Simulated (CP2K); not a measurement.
# Inner-shell spectrum of boroxine

Wanted: line positions and strengths at the O K edge of boroxine.

Main program and level: CP2K 2026.2; linear-response TDDFT with core-valence separation, all-electron GAPW.

## Step 1: Set-up

Bond lengths: B1–O2 1.475 Å, O2–B3 1.475 Å, B3–O4 1.483 Å, O4–B5 1.478 Å, B1–O6 1.482 Å, B5–O6 1.478 Å, B1–H7 1.183 Å, B3–H8 1.183 Å, B5–H9 1.182 Å. Angles: B1–O2–B3 102.4°, O2–B1–O6 119.5°, O2–B1–H7 115.8°, O6–B1–H7 116.3°, O2–B3–O4 119.5°, O2–B3–H8 115.8°, O4–B3–H8 116.3°, B3–O4–B5 107.0°, O4–B5–O6 119.9°, O4–B5–H9 116.0°, O6–B5–H9 116.0°, B1–O6–B5 107.0°.

## Step 2: Geometry

The start structure is a rough guess, built from the bonding pattern.

Input file run.inp:

```
&GLOBAL
  PROJECT mol
  RUN_TYPE GEO_OPT
  PRINT_LEVEL LOW
  PREFERRED_DIAG_LIBRARY SCALAPACK
&END GLOBAL
&MOTION
  &GEO_OPT
    OPTIMIZER BFGS
    MAX_ITER 60
    MAX_FORCE 6.0E-4
    MAX_DR 6.0E-3
    RMS_DR 3.0E-3
  &END GEO_OPT
&END MOTION
&FORCE_EVAL
  &DFT
    BASIS_SET_FILE_NAME BASIS_MOLOPT_UZH
    POTENTIAL_FILE_NAME POTENTIAL_UZH
    CHARGE 0
    &MGRID
      CUTOFF 320
      REL_CUTOFF 40
    &END MGRID
    &SCF
      EPS_SCF 1.0E-6
      MAX_SCF 60
    &END SCF
    &XC
      &XC_FUNCTIONAL PBE
      &END XC_FUNCTIONAL
    &END XC
  &END DFT
  &SUBSYS
    &CELL
      ABC 12 12 12
      PERIODIC XYZ
    &END CELL
    &TOPOLOGY
      &CENTER_COORDINATES
      &END CENTER_COORDINATES
    &END TOPOLOGY
    &COORD
      B    -0.362200    1.159200    0.497900
      O    -0.589700   -0.091100    1.247200
      B    -0.714000   -1.088600    0.167400
      O     0.391900   -1.251600   -0.806600
      B     1.318000   -0.117500   -0.603500
      O     0.783400    1.250700   -0.438600
      H    -1.333600    1.764600    0.198000
      H    -1.807800   -1.265700   -0.247500
      H     2.314000   -0.360000   -0.014300
    &END COORD
    &KIND B
      BASIS_SET TZV2P-MOLOPT-PBE-GTH-q3
      POTENTIAL GTH-PBE-q3
    &END KIND
    &KIND O
      BASIS_SET TZV2P-MOLOPT-PBE-GTH-q6
      POTENTIAL GTH-PBE-q6
    &END KIND
    &KIND H
      BASIS_SET TZV2P-MOLOPT-PBE-GTH-q1
      POTENTIAL GTH-PBE-q1
    &END KIND
  &END SUBSYS
&END FORCE_EVAL
```

The run is started by

```console
OMP_NUM_THREADS=2 cp2k.psmp -i run.inp -o run.out
```

Numbers of over 12 decimals in the logs are rounded to 6 here.

The program printed:

```text
 [... set-up and first SCF ...]
    16 DIIS/Diag.  0.11E-05    0.9     0.00000067       -58.4528954304 -1.24E-12
  *** SCF run converged in    16 steps ***
  Electronic density on regular grids:        -29.9999999698        0.0000000302
  Core density on regular grids:               29.9999999975       -0.0000000025
  Total charge density on r-space grids:        0.0000000277
  Total charge density g-space grids:           0.0000000277
  Overlap energy of the core charge distribution:               6.44253e-06
[...]
Total charge density on r-space grids:        0.0000001027
  Total charge density g-space grids:           0.0000001027
  Overlap energy of the core charge distribution:               7.6493e-06
  Self energy of the core charge distribution:               -147.007120
  Core Hamiltonian energy:                                     43.359531
  Hartree energy:                                              59.957045
  Exchange-correlation energy:                                -14.866625
  Total energy:                                               -58.557161
 ENERGY| Total FORCE_EVAL ( QS ) energy [hartree]            -58.557161
```

Wall time 8 min (2 threads of Arm Neoverse V2, shared host); peak memory 1 GiB.

The optimisation converged. Bond lengths (Å): B1–O2 1.387, B1–O6 1.387, O2–B3 1.387, B3–O4 1.387, O4–B5 1.391, B5–O6 1.390, B–H 1.192.

## Step 3: O K edge, PBEh(45%), aug-cc-pVDZ

One atom of each bonding pattern is excited: O2 (bonded to 2 B), counted 3 times.

Input file run.inp:

```
&GLOBAL
  PROJECT mol
  RUN_TYPE ENERGY
  PRINT_LEVEL LOW
  PREFERRED_DIAG_LIBRARY SCALAPACK
&END GLOBAL
&FORCE_EVAL
  &DFT
    BASIS_SET_FILE_NAME EMSL_BASIS_SETS
    POTENTIAL_FILE_NAME POTENTIAL
    AUTO_BASIS RI_XAS MEDIUM
    CHARGE 0
    &MGRID
      CUTOFF 300
      REL_CUTOFF 50
      NGRIDS 5
    &END MGRID
    &QS
      METHOD GAPW
    &END QS
    &POISSON
      PERIODIC NONE
      PSOLVER WAVELET
    &END POISSON
    &SCF
      SCF_GUESS ATOMIC
      EPS_SCF 1.0E-07
      MAX_SCF 60
    &END SCF
    &XC
      &XC_FUNCTIONAL
        &HYB_GGA_XC_PBEH
          _BETA 0.45
        &END HYB_GGA_XC_PBEH
      &END XC_FUNCTIONAL
      &HF
        FRACTION 0.45
        &MEMORY
          MAX_MEMORY 3600
        &END MEMORY
      &END HF
    &END XC
    &XAS_TDP
      &DONOR_STATES
        DEFINE_EXCITED BY_INDEX
        ATOM_LIST 2
        STATE_TYPES 1s
        N_SEARCH 6
        LOCALIZE
      &END DONOR_STATES
      TAMM_DANCOFF T
      N_EXCITED 30
      GRID O 150 200
      &KERNEL
        RI_REGION 3
        &XC_FUNCTIONAL
          &HYB_GGA_XC_PBEH
            _BETA 0.45
          &END HYB_GGA_XC_PBEH
        &END XC_FUNCTIONAL
        &EXACT_EXCHANGE
          FRACTION 0.45
        &END EXACT_EXCHANGE
      &END KERNEL
    &END XAS_TDP
    &LOCALIZE
    &END LOCALIZE
  &END DFT
  &SUBSYS
    &CELL
      ABC 13 13 13
      PERIODIC NONE
    &END CELL
    &TOPOLOGY
      &CENTER_COORDINATES
      &END CENTER_COORDINATES
    &END TOPOLOGY
    &COORD
      B    -0.473204    1.254975    0.358284
      O    -1.301985    0.146346    0.440180
      B    -0.830359   -1.108688    0.083923
      O     0.475425   -1.261609   -0.358427
      B     1.301380   -0.145883   -0.446370
      O     0.829863    1.113395   -0.094264
      H    -0.877149    2.329048    0.681999
      H    -1.549605   -2.057303    0.159888
      H     2.425633   -0.270282   -0.825214
    &END COORD
    &KIND B
      BASIS_SET aug-cc-pVDZ
      POTENTIAL ALL
    &END KIND
    &KIND O
      BASIS_SET aug-cc-pVDZ
      POTENTIAL ALL
    &END KIND
    &KIND H
      BASIS_SET aug-cc-pVDZ
      POTENTIAL ALL
    &END KIND
  &END SUBSYS
&END FORCE_EVAL
```

The program printed:

```text
[banner, memory and clock lines left out]
 [... set-up lines ...]
 [... banner ...]
 TOTAL NUMBERS AND MAXIMUM NUMBERS
  Total number of            - Atomic kinds:                                   3
                             - Atoms:                                          9
                             - Shell sets:                                    63
                             - Shells:                                        69
                             - Primitive Cartesian functions:                123
                             - Cartesian basis functions:                    177
                             - Spherical basis functions:                    165
  Maximum angular momentum of the orbital basis functions:                     2
 SCF PARAMETERS         Density guess:                                    ATOMIC
                        max_scf:                                              60
                        max_scf_history:                                       0
                        max_diis:                                              4
                        eps_scf:                                        1.00E-07
                        eps_scf_history:                                0.00E+00
                        eps_diis:                                       1.00E-01
                        eps_eigval:                                     1.00E-05
                        level_shift [a.u.]:                             0.000000
                        Mixing method:                           DIRECT_P_MIXING
                        No outer SCF
 Extrapolation method: initial_guess
 Number of electrons:                                                         42
 Number of occupied orbitals:                                                 21
 Number of molecular orbitals:                                                21
 Number of orbital functions:                                                165
 Number of independent orbital functions:                                    165
 SCF WAVEFUNCTION OPTIMIZATION
  Step     Update method      Time    Convergence         Total energy    Change
     1 P_Mix/Diag. 0.40E+00    9.0     0.52684512      -303.1638308261 -3.03E+02
     2 P_Mix/Diag. 0.40E+00    2.3     0.34080597      -302.5392364955  6.25E-01
     3 P_Mix/Diag. 0.40E+00    2.3     0.23523234      -302.2649513995  2.74E-01
     4 P_Mix/Diag. 0.40E+00    2.3     0.15822829      -302.1393649396  1.26E-01
     5 P_Mix/Diag. 0.40E+00    2.3     0.10583792      -302.0785773727  6.08E-02
     6 P_Mix/Diag. 0.40E+00    2.3     0.07067079      -302.0475705864  3.10E-02
     7 DIIS/Diag.  0.32E-02    2.3     0.05647870      -302.0310311779  1.65E-02
     8 DIIS/Diag.  0.19E-03    2.3     0.00052369      -302.0094210395  2.16E-02
     9 DIIS/Diag.  0.11E-03    2.3     0.00055137      -302.0094211093 -6.97E-08
    10 DIIS/Diag.  0.13E-03    2.3     0.00040720      -302.0094210856  2.36E-08
    11 DIIS/Diag.  0.43E-04    2.2     0.00010892      -302.0094211372 -5.16E-08
    12 DIIS/Diag.  0.72E-05    2.3     0.00000308      -302.0094211435 -6.31E-09
    13 DIIS/Diag.  0.15E-05    2.3     0.00000066      -302.0094211435 -3.89E-11
    14 DIIS/Diag.  0.30E-06    2.3     0.00000027      -302.0094211435 -2.90E-12
    15 DIIS/Diag.  0.12E-06    2.3     0.00000008      -302.0094211435 -1.14E-13
  *** SCF run converged in    15 steps ***
  Electronic density on regular grids:        -30.8977656690       11.1022343310
  Core density on regular grids:               42.0000000000       -0.0000000000
  Hard and soft densities (Lebedev):         -205.6641980058     -194.5619634789
  Total Rho_soft + Rho1_hard - Rho1_soft      -42.0000001959
  Total charge density (r-space):              -0.0000001959
  Total Rho_soft + Rho0_soft (g-space):        -0.0000003145
  Overlap energy of the core charge distribution:               2.98197e-05
  Self energy of the core charge distribution:               -271.718796
  Core Hamiltonian energy:                                    -37.077100
  Hartree energy:                                              87.452179
  Exchange-correlation energy:                                 -9.078829
  Hartree-Fock Exchange energy:                               -16.931646
  GAPW| Exc from hard and soft atomic rho1:                   -12.918863
  GAPW| local Eh = 1 center integrals:                        -41.736396
  Total energy:                                              -302.009421
  !===========================================================================!
  !                              XAS TDP                                      !
  !    Starting TDDFPT driven X-rays absorption spectroscopy calculations     !
  !===========================================================================!
  # Create and initialize the XAS_TDP environment
 LOCALIZE| The spread relative to a set of orbitals is computed
 LOCALIZE| Orbitals to be localized: Those with index between          1 and        6
 LOCALIZE| Spread defined by the Berry phase operator
 LOCALIZE| Optimal unitary transformation generated by Jacobi algorithm
  XAS_TDP| Reference calculation: Restricted Closed-Shell Kohn-Sham
  XAS_TDP| Tamm-Dancoff Approximation (TDA): On
  XAS_TDP| Transition Dipole Representation: VELOCITY
  XAS_TDP| EPS_PGF_XAS: 1.0E-05 (= EPS_PGF_ORB)
  XAS_TDP| EPS_FILTER: 1.0E-10
  XAS_TDP| Radial Grid(s) Info: Kind,  na,  nr
                                   O, 150, 200
  XAS_TDP| RI Region's Radius:  3.00 Ang
  XAS_TDP| XC Kernel Functional(s) used for the kernel:
 [... set-up lines ...]
  XAS_TDP| Exact Exchange Kernel: Yes
  EXACT_EXCHANGE| Scale: 0.450
  EXACT_EXCHANGE| Potential : Coulomb
  EXACT_EXCHANGE| EPS_SCREENING: 1.0E-08
  XAS_TDP| Overlap matrix occupation:  1.00
  # Localizing core orbitals for better identification
    Spread Functional     sum_in -w_i ln(|z_in|^2)    sum_in w_i(1-|z_in|^2)
                          sum_in w_i(1-|z_in|^2)/n
    Initial Spread (Berry) :                 0.6094946319        0.6086783827
                                             0.1014463971
    Localization by iterative Jacobi rotation
    Localization  for spin   1 converged in      2 iterations
    Spread Functional     sum_in -w_i ln(|z_in|^2)    sum_in w_i(1-|z_in|^2)
                          sum_in w_i(1-|z_in|^2)/n
    Total Spread (Berry) :                   0.5978167389        0.5970288450
                                             0.0995048075
  # Diagonalize localized MOs wrt the KS matrix in the subspace of each excited
    atom for better donor state identification.
  # Assign the relevant subset of the    6  lowest energy MOs to excited atoms
                    Associated    Associated        Distance to   MO spread (Ang^2)
  Spin  MO index    atom index     atom kind    MO center (Ang)   -w_i ln(|z_ij|^2)
     1         3             2             O          8.397E-05           1.498E-02
  # Integrating the xc kernel on the atomic grids ...
      Excited atom, natoms in RI_REGION:
                 2                    8
  # Computing the RI 3-center Coulomb integrals ...
  # Computing the RI 3-center Exchange integrals for batch    1(/   1) of 1 atoms of kind: O
  # Start of calculations for donor state of type 1s for atom   2 of kind O
    The following localized MO(s) have been associated with the donor state(s)
    based on the overlap with the components of a minimal STO basis:
                                             Spin   MO index     overlap(sum)
                                                1          3          0.99645
    The next best overlap for spin 1 is 0.00000 for MO with index    1
    Mulliken population analysis retricted to the associated MO(s) yields:
                                                  Spin  MO index     charge
                                                     1         3      0.997
    Calculations done:
    First singlet XAS excitation energy (eV):                529.833849
  !===========================================================================!
  !     End of TDDFPT driven X-rays absorption spectroscopy calculations      !
  !===========================================================================!
 ENERGY| Total FORCE_EVAL ( QS ) energy [hartree]           -302.009421
```

It took 47 s on 2 threads; peak memory 1.7 GiB; 80 s of CPU time.

165 basis functions. The leading line of an atom is its first one with 35 % of the strongest within 2.5 eV of its lowest line over the strength cut. The first lines with a strength over 0.0015, states within 0.01 eV together:

```csv
atom,energy (eV),states,"strength, one atom"
"O2 (bonded to 2 B), 3 alike",529.83,1,0.0295
,533.03,1,0.0032
,534.06,1,0.0025
,534.53,1,0.0017
,534.74,1,0.0059
,534.93,1,0.0015
,535.13,1,0.0028
```

On this uncorrected scale the thresholds (GW2X ionisation energy less its shift, from the run below) lie at O2 534.0 eV; lines above them are discretised continuum.

Broadened with Gaussians of full width 0.5 eV, alike atoms added (oscillator strength per eV; rows of zeros left out):

| E (eV) | sum |
| --- | --- |
| 529.25 | 0.004 |
| 529.50 | 0.049 |
| 529.75 | 0.153 |
| 530.00 | 0.122 |
| 530.25 | 0.025 |
| 530.50 | 0.001 |
| 532.00 | 0.003 |
| 532.25 | 0.006 |
| 532.50 | 0.009 |
| 532.75 | 0.013 |
| 533.00 | 0.019 |
| 533.25 | 0.011 |
| 533.50 | 0.003 |
| 533.75 | 0.007 |
| 534.00 | 0.016 |
| 534.25 | 0.016 |
| 534.50 | 0.030 |
| 534.75 | 0.048 |
| 535.00 | 0.038 |
| 535.25 | 0.019 |
| 535.50 | 0.010 |
| 535.75 | 0.021 |
| 536.00 | 0.034 |
| 536.25 | 0.037 |
| 536.50 | 0.094 |
| 536.75 | 0.151 |
| 537.00 | 0.073 |
| 537.25 | 0.022 |
| 537.50 | 0.028 |
| 537.75 | 0.035 |
| 538.00 | 0.017 |
| 538.25 | 0.004 |
| 538.50 | 0.001 |

## Step 4: GW2X correction, O K edge

Changed: GW2X switched on. The orbitals of the earlier run with this functional and basis are copied in, so most of the SCF is skipped.

run.inp: that of step 3 with these lines changed.

```diff
@@ -25,3 +25,3 @@
     &SCF
-      SCF_GUESS ATOMIC
+      SCF_GUESS RESTART
       EPS_SCF 1.0E-07
@@ -64,2 +64,4 @@
       &END KERNEL
+      &GW2X
+      &END GW2X
     &END XAS_TDP
```

The program printed:

```text
 [... SCF ...]
 Total energy:                                              -302.009421
 [...]
  # Start of calculations for donor state of type 1s for atom   2 of kind O
    The following localized MO(s) have been associated with the donor state(s)
    based on the overlap with the components of a minimal STO basis:
                                             Spin   MO index     overlap(sum)
                                                1          3          0.99645
    The next best overlap for spin 1 is 0.00000 for MO with index    1
    Mulliken population analysis retricted to the associated MO(s) yields:
                                                  Spin  MO index     charge
                                                     1         3      0.997
    - GW2X correction for donor MO with spin  1 and MO index    3:
                             iteration                convergence (eV)
                                     1                       17.165640
                                     2                        4.228323
                                     3                        0.093820
                                     4                        0.000039
      Final GW2X shift for this donor MO (eV):   5.026741
    Calculations done:
    First singlet XAS excitation energy (eV):                534.860591
    Ionization potentials for XPS (GW2X):                    539.012060
  !===========================================================================!
  !     End of TDDFPT driven X-rays absorption spectroscopy calculations      !
  !===========================================================================!
 ENERGY| Total FORCE_EVAL ( QS ) energy [hartree]           -300.705964
```

Elapsed: 16 s, on 2 threads; peak memory 1.7 GiB; 27 s of CPU time.

The closing ENERGY line (-300.706 Ha) differs from the SCF total energy (-302.009 Ha); it is printed after the GW2X step and isn't used here.

Against PBEh(45%) in aug-cc-pVDZ, the leading line moves by +5.03 eV, to 534.86 eV.

| atom | GW2X shift (eV) | core ionisation energy (eV) | leading line (eV) | term value (eV) |
| --- | --- | --- | --- | --- |
| O2 | 5.03 | 539.01 | 534.86 | 4.15 |

## Step 5: Another functional, O K edge

Changed: functional from PBEh(45%) to PBE0.

run.inp: that of step 3 with these lines changed.

```diff
@@ -32,3 +32,2 @@
         &HYB_GGA_XC_PBEH
-          _BETA 0.45
         &END HYB_GGA_XC_PBEH
@@ -36,3 +35,3 @@
       &HF
-        FRACTION 0.45
+        FRACTION 0.25
         &MEMORY
@@ -57,3 +56,2 @@
           &HYB_GGA_XC_PBEH
-            _BETA 0.45
           &END HYB_GGA_XC_PBEH
@@ -61,3 +59,3 @@
         &EXACT_EXCHANGE
-          FRACTION 0.45
+          FRACTION 0.25
         &END EXACT_EXCHANGE
```

The program printed:

```text
 [... SCF ...]
 Total energy:                                              -301.987189
 [...]
  # Start of calculations for donor state of type 1s for atom   2 of kind O
    The following localized MO(s) have been associated with the donor state(s)
    based on the overlap with the components of a minimal STO basis:
                                             Spin   MO index     overlap(sum)
                                                1          3          0.99578
    The next best overlap for spin 1 is 0.00000 for MO with index    1
    Mulliken population analysis retricted to the associated MO(s) yields:
                                                  Spin  MO index     charge
                                                     1         3      0.996
    Calculations done:
    First singlet XAS excitation energy (eV):                521.350833
  !===========================================================================!
  !     End of TDDFPT driven X-rays absorption spectroscopy calculations      !
  !===========================================================================!
 ENERGY| Total FORCE_EVAL ( QS ) energy [hartree]           -301.987189
```

Run time: 47 s. Hardware: 2 threads; peak memory 1.7 GiB.

Against PBEh(45%) in aug-cc-pVDZ, the leading line moves by -8.48 eV, to 521.35 eV; the strength of O2's goes from 0.0295 to 0.0203. The next line of O2 over the strength cut lies 1.77 eV higher, against 3.20.

(Part 1 of 2 ends here.)

[Banner, clock and machine lines of the logs are left out without a mark of their own.]

[Logs are printed without paths, hosts, clocks, repeated set-up lines and the standing remarks that a program may print on its own settings, such as how far it seeks lower states.]

[Hosts, paths, dates, database ids (printed as entryN), source tags and the programs' standing remarks are cut or masked in the printed files.]
